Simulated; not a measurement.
# C(111) slab, H on the bottom face (144 atoms): cheaper and dearer calculations compared, part 3 of 3

One fixed geometry of C(111) slab, H on the bottom face (144 atoms) is solved on a ladder of settings. A setting counts as converged where the r.m.s. difference of forces stays under 1 % of the r.m.s. force.

Kohn-Sham DFT, PBE+D3(BJ), PAW (set soft_2), plane waves.

The cell: 128 C and 16 H. Beside vacuum, support functions can miss their usual error bounds without a warning. The main run has no spin polarisation.

So far. Step 7 (RPW86 exchange with PBE correlation+rVV10): Forces differ from the reference by 75 meV/Å r.m.s., 4.9 % of their size. Step 8 (Γ point alone): Forces differ from the reference by 58 meV/Å r.m.s., 3.7 % of their size, over a tolerance of 1 %; the energy by +32 meV/atom. The setting is coarser than the default on purpose.

### 10. The reference in detail

The comparisons rest on this run, so its electronic structure is set out here.

Neighbours are counted within 1.85 Å (C-C), 1.34 Å (C-H).

Length of the force by element and coordination:

```
element  coordination  atoms  mean length of the force (eV/Å)  spread  least  most
      C           all    128                             2.38    1.46  0.352  5.61
      C             3     16                             4.31   0.274   3.78  4.93
      C             4    112                             2.11    1.34  0.352  5.61
      H           all     16                            0.899   0.651  0.161  2.80
```

Löwdin charges by element and coordination (they lack the spilled electrons, 0.019 e an atom on average):

```
element  coordination  atoms  mean charge (e)  spread    least    most
      C           all    128           9.0e-4   0.054   -0.153  0.0634
      C             3     16           0.0075  0.0137  -0.0241  0.0305
      C             4    112                0  0.0574   -0.153  0.0634
      H           all     16            0.166  0.0128    0.145   0.191
```

By region:

```
  region  atoms  mean length of the force (eV/Å)
    slab    128                             2.38
hydrogen     16                            0.899
```

States in the cell by windows of 1 eV, zero at the Fermi level; the larger projections on atomic orbitals stand beside the total:

```
from (eV)  to (eV)  total   C p  C s
      -14      -13   16.4   9.1  6.7
      -13      -12   29.2  19.0  9.3
      -12      -11   29.1  18.8  9.4
      -11      -10   16.3  11.3  4.5
      -10       -9   32.4  25.3  5.6
       -9       -8   30.9  25.8  3.9
       -8       -7   45.9  39.8  4.4
       -7       -6   49.8  44.1  3.5
       -6       -5   51.4  47.0  2.3
       -5       -4   42.7  40.3  1.5
       -4       -3   32.0  29.9  1.0
       -3       -2   14.6  14.0  0.5
       -2       -1    4.3   4.2  0.0
       -1        0   19.4  16.6  2.6
        0        1   13.6  11.9  1.4
        1        2    0.0   0.0  0.0
        2        3    3.6   0.6  0.2
        3        4    9.3   2.7  1.9
        4        5   26.6  10.1  5.7
```

The curve was stored every 0.100 eV, coarse against its broadening of 0.08 eV, so these counts are rough.

Between -22 and -14 eV lie 116 more states.

The levels nearest the highest filled one (over half full), pooled over k-points and spins:

```
level less the highest filled one (eV)  occupation
                               -0.0235        1.54
                               -0.0209         1.5
                               -0.0202        1.49
                               -0.0142        1.39
                               -0.0061        1.25
                                     0        1.13
                                0.0105       0.922
                                0.0133       0.867
                                0.0143       0.847
                                0.0147        0.84
                                0.0186       0.764
                                0.0231       0.681
```

Planar average of the electrostatic potential energy along the normal, with the Fermi level as zero, after a running mean with a triangular window 4 Å wide at its base:

```
height (Å)  potential energy (eV)
       0.0                   4.13
       0.4                   3.95
       1.0                   3.71
       1.5                   3.53
       2.1                   3.28
       2.5                   3.07
       3.0                   2.78
       3.6                   2.10
       4.0                   1.16
       4.6                  -1.42
       5.0                  -4.18
       5.5                  -6.91
       6.1                 -10.08
       6.5                 -11.52
       7.1                 -12.06
       7.6                 -12.13
       8.0                 -12.15
       8.6                 -12.14
       9.0                 -12.15
       9.6                 -12.12
      10.1                 -12.08
      10.5                 -11.98
      11.1                 -11.70
      11.6                 -11.39
      12.2                 -10.54
      12.6                  -8.96
      13.0                  -6.36
      13.6                  -2.09
      14.1                   1.00
      14.7                   3.90
      15.1                   4.78
      15.6                   4.92
      16.2                   4.77
      16.6                   4.60
      17.2                   4.36
      17.6                   4.19
```

Electrostatic potential energy in the ca plane at fractional y = 0.000, with atoms of C and H within 0.2 Å of it. With pseudopotentials it is smooth inside the atoms' cores, unlike the true potential.

Ten even steps from '0' (-54 eV) to '9' (10 eV), each cell a mean:
```
99999999999856204899889984026303899999999999
99999999999998767888888887678877899999999999
99999999999999887888778887889988899999999999
99999999999999877888778887888888899999999999
99999999999988536898889987347646899999999999
99999999999724102899999984005202799999999999
99999999999856314899999985126303899999999999
99999999999998877888888988778867899999999999
99999999999999988888778887889987899999999999
99999999999999888888778888889888899999999999
99999999999988536898888986457635899999999999
99999999999724103899999983015201799999999999
99999999999856214899999985126413899999999999
99999999999998777888888887678877899999999999
99999999999999987888777887889988899999999999
99999999999999888888778887889888899999999999
99999999999988547899888986357645899999999999
99999999999724003899999983006301799999999999
99999999999855215899999985126413899999999999
99999999999998767898888887778877899999999999
99999999999999887888778887889987899999999999
99999999999999887888778887889888899999999999
99999999999988646898888987458646899999999999
99999999999724103899999983015202799999999999
```
Columns run along c (17.8 Å; values clipped at the 3rd and 97th percentile), rows up along a (10.1 Å). Atoms in or near the plane, at fractional coordinates: C at (0.34, 0.25), C at (0.60, 0.25), C at (0.69, 0.25), C at (0.34, 0.50), C at (0.60, 0.50), C at (0.69, 0.50), C at (0.34, 0.75), C at (0.60, 0.75), C at (0.69, 0.75), C at (0.34, 0.00), C at (0.60, 0.00), C at (0.69, 0.00), H at (0.28, 0.25), H at (0.28, 0.50) and more.

Valence density in the ca plane at fractional y = 0.000, with atoms of C and H within 0.2 Å of it. It is the smooth field of the valence electrons, not physical close to the nuclei.

Values in e/Å³, 13 rows by 16 columns, each cell a mean:
```
0.0 0.0 0.0 0.0 0.5 1.3 0.4 0.4 0.3 1.2 1.1 1.0 0.1 0.0 0.0 0.0
0.0 0.0 0.0 0.0 0.1 0.6 0.5 1.1 0.5 0.7 0.3 0.6 0.1 0.0 0.0 0.0
0.0 0.0 0.0 0.0 0.5 1.3 0.4 0.3 0.2 1.2 1.1 1.0 0.1 0.0 0.0 0.0
0.0 0.0 0.0 0.0 0.8 1.5 0.4 0.2 0.2 1.2 1.4 1.2 0.1 0.0 0.0 0.0
0.0 0.0 0.0 0.0 0.1 0.5 0.5 1.1 0.5 0.6 0.3 0.7 0.1 0.0 0.0 0.0
0.0 0.0 0.0 0.0 0.3 1.0 0.4 0.6 0.3 1.0 0.7 1.0 0.1 0.0 0.0 0.0
0.0 0.0 0.0 0.0 1.0 1.7 0.4 0.2 0.2 1.4 1.5 1.2 0.1 0.0 0.0 0.0
0.0 0.0 0.0 0.0 0.2 0.7 0.5 0.8 0.4 0.8 0.4 0.7 0.1 0.0 0.0 0.0
0.0 0.0 0.0 0.0 0.2 0.7 0.4 0.8 0.4 0.8 0.5 0.8 0.1 0.0 0.0 0.0
0.0 0.0 0.0 0.0 1.1 1.7 0.4 0.2 0.2 1.4 1.4 1.2 0.1 0.0 0.0 0.0
0.0 0.0 0.0 0.0 0.3 1.0 0.4 0.5 0.3 0.9 0.7 0.9 0.1 0.0 0.0 0.0
0.0 0.0 0.0 0.0 0.1 0.6 0.5 1.0 0.5 0.7 0.3 0.7 0.1 0.0 0.0 0.0
0.0 0.0 0.0 0.0 0.8 1.5 0.4 0.2 0.2 1.3 1.3 1.1 0.1 0.0 0.0 0.0
```
Columns run along c (17.8 Å), rows up along a (10.1 Å). Atoms in or near the plane, at fractional coordinates: C at (0.34, 0.25), C at (0.60, 0.25), C at (0.69, 0.25), C at (0.34, 0.50), C at (0.60, 0.50), C at (0.69, 0.50), C at (0.34, 0.75), C at (0.60, 0.75), C at (0.69, 0.75), C at (0.34, 0.00), C at (0.60, 0.00), C at (0.69, 0.00), H at (0.28, 0.25), H at (0.28, 0.50) and more.

Mean Löwdin charges: C +0.00, H +0.17 e (they miss 0.53 % of the electrons, so they add up to more than the cell's charge). Charges this small depend on the projection, at times even in sign. Within 0.4 eV of the Fermi level the largest share is C p (87 % of the projected weight). The potential slopes across the vacuum by 0.40 eV/Å: the slab bears a dipole, and with periodic images along the normal there is no flat vacuum level to read.

### 11. Structure statistics

Bonds and neighbours are counted at the geometry of the runs.

Normalised to the volume that the atoms fill. g(r), total and by pair (bins of 0.2 Å):

```
r (Å)  total   C-C   C-H    H-H
 1.00   0.32  0.00  1.64   0.00
 1.20   0.13  0.00  0.67   0.00
 1.40   0.21  0.27  0.00   0.00
 1.60   3.14  3.97  0.00   0.00
 1.80   0.00  0.00  0.00   0.00
 2.00   0.00  0.00  0.00   0.00
 2.20   0.34  0.00  1.73   0.00
 2.40   0.79  0.94  0.00   3.52
 2.60   2.99  3.51  0.07  16.85
 2.80   0.45  0.05  2.07   0.00
 3.00   2.33  2.95  0.00   0.00
 3.20   0.02  0.00  0.11   0.00
 3.40   0.27  0.03  1.26   0.00
 3.60   0.74  0.93  0.04   0.00
 3.80   0.94  1.18  0.04   0.00
 4.00   0.54  0.56  0.48   0.00
 4.20   0.27  0.01  1.30   0.00
 4.40   2.17  2.54  0.44   6.79
 4.60   1.23  1.37  0.74   0.00
 4.80   0.02  0.01  0.06   0.00
 5.00   0.92  0.93  0.66   4.99
 5.20   1.20  1.32  0.79   0.10
 5.40   0.44  0.31  1.01   0.00
 5.60   1.04  1.25  0.24   0.00
 5.80   0.52  0.65  0.04   0.00
 6.00   0.13  0.02  0.56   0.00
 6.20   0.43  0.36  0.73   0.00
 6.40   0.92  1.00  0.70   0.00
```

Bonds by pair of elements; cutoffs follow the first minimum of g(r), held within bounds set by covalent radii, and pairs that aren't listed don't count as bonded:

```
pair A-B  cutoff (Å)  bonds  mean length (Å)  spread (Å)  shortest (Å)  B about A  A about B
     C-C        1.85    240             1.54        0.03          1.46       3.75       3.75
     C-H        1.34     16             1.09       0.029          1.03      0.125          1
```

How many atoms have how many bonded neighbours:

```
element  mean   1   3    4
      C  3.88   0  16  112
      H     1  16   0    0
```

Counting bonds as in the table, 88 % of C atoms have 4 and all H atoms have 1 bonded neighbour.

Local excerpt of 13 atoms (numbers count through the whole input) about C79, which has 3 bonded neighbours where the commonest count for C is 4; x, y, z are measured from there.

```
atom      x      y      z  distance (Å)  bonds  Löwdin charge (e)     Fx     Fy  Fz (eV/Å)
 C79   0.00   0.00   0.00          0.00      3               0.01  -0.80   0.18      -3.69
C104  -0.03  -1.47  -0.49          1.54      4               0.00   0.84   0.13       4.67
  C8   1.25   0.77  -0.49          1.55      4               0.01  -0.06  -2.07       4.04
 C80  -1.29   0.71  -0.53          1.57      4               0.00  -0.08  -0.21       5.41
 C55   1.21   2.15   0.03          2.46      3               0.01   0.63   1.90      -4.50
  C7   2.49  -0.03   0.04          2.49      3              -0.01   0.48   0.39      -4.41
C127  -1.24   2.18   0.00          2.51      3               0.01  -0.79  -0.81      -4.03
C101  -0.02  -1.45  -2.05          2.51      4               0.06   0.48  -0.19      -0.62
 C71  -1.27  -2.17  -0.01          2.51      3               0.02  -0.44  -0.91      -3.98
  C5   1.26   0.76  -2.05          2.52      4               0.05  -0.35  -1.52      -0.89
 C77  -1.31   0.70  -2.06          2.54      4               0.05   0.88   0.37      -0.41
C103   1.28  -2.23   0.01          2.57      3               0.01  -0.76   0.63      -4.20
 C47  -2.59  -0.03  -0.01          2.59      3               0.03   1.34  -0.07      -4.20
```

The column of bonds counts only the pairs C-C within 1.85 Å, C-H within 1.34 Å; other neighbours, such as metal atoms beside each other in a compound, aren't counted, and periodic images can show an atom twice.

### 12. What came out

| Quantity | Value |
| --- | --- |
| free energy per atom | -224.5855 eV/atom |
| r.m.s. force component | 1.535 eV/Å |
| wall time of the 7 DFT runs | 18 min |

No finished run tests a higher cutoff or a denser k-mesh on its own, so convergence there is open, and in a cell without a clear gap sampling can be the largest error. Of the numerical variants, support functions medium (0.16 %) and support functions low (0.17 %) stay within 1 % of the reference; Γ point alone (3.7 %) and cutoff 250 eV (9.4 %) lie over 1 %. Among the changes of functional, dispersion, potentials or spin set against this reference, rPW86 exchange with PBE correlation+rVV10 moves the forces most, by 75 meV/Å r.m.s. (4.9 %). Differences between support functions and plane waves include what basis error the plane-wave run still has.

41 levels are partly filled, by over 2 % (on the run's k-points): no clear gap opens at this level. Levels of broken or missing bonds inside a gap of the host would look the same. Counting bonds as in the table, 88 % of C atoms have 4 and all H atoms have 1 bonded neighbour.

**Limits.** The geometry was built by rule, was displaced at random and isn't relaxed at this level: its force components are 1.5 eV/Å r.m.s. The slab bears a dipole and has periodic images along its normal, so a spurious field crosses the vacuum.

Measured cost of this study's runs, whether or not they are used above (HC8, 144 atoms), all on 4 threads of Arm Neoverse V2, shared host:

| run | level | k-mesh | cutoff | wall time |
| --- | --- | --- | --- | --- |
| SCF and DOS | PBE+D3(BJ) | 2×2×1 | 420 eV | 3.1 min |
| SCF and DOS | PBEsol+D3(BJ) | 2×2×1 | 420 eV | 3 min |
| SCF | PBE+D3(BJ), medium-accuracy support functions | 2×2×1 | 420 eV | 3.5 min |
| SCF and DOS (altered settings) | PBE+D3(BJ) | 2×2×1 | 250 eV | 1.7 min |
| SCF | PBE+D3(BJ), low-accuracy support functions | 2×2×1 | 420 eV | 3.1 min |
| SCF and DOS | – | 2×2×1 | 420 eV | 3.5 min |
| SCF and DOS (altered settings) | PBE+D3(BJ) | 1×1×1 | 420 eV | 38 s |

[Logs are printed without paths, hosts, clocks, repeated set-up lines and the standing remarks that a program may print on its own settings, such as how far it seeks lower states.]

[Hosts, paths, dates, database ids (printed as entryN), source tags and the programs' standing remarks are cut or masked in the printed files.]
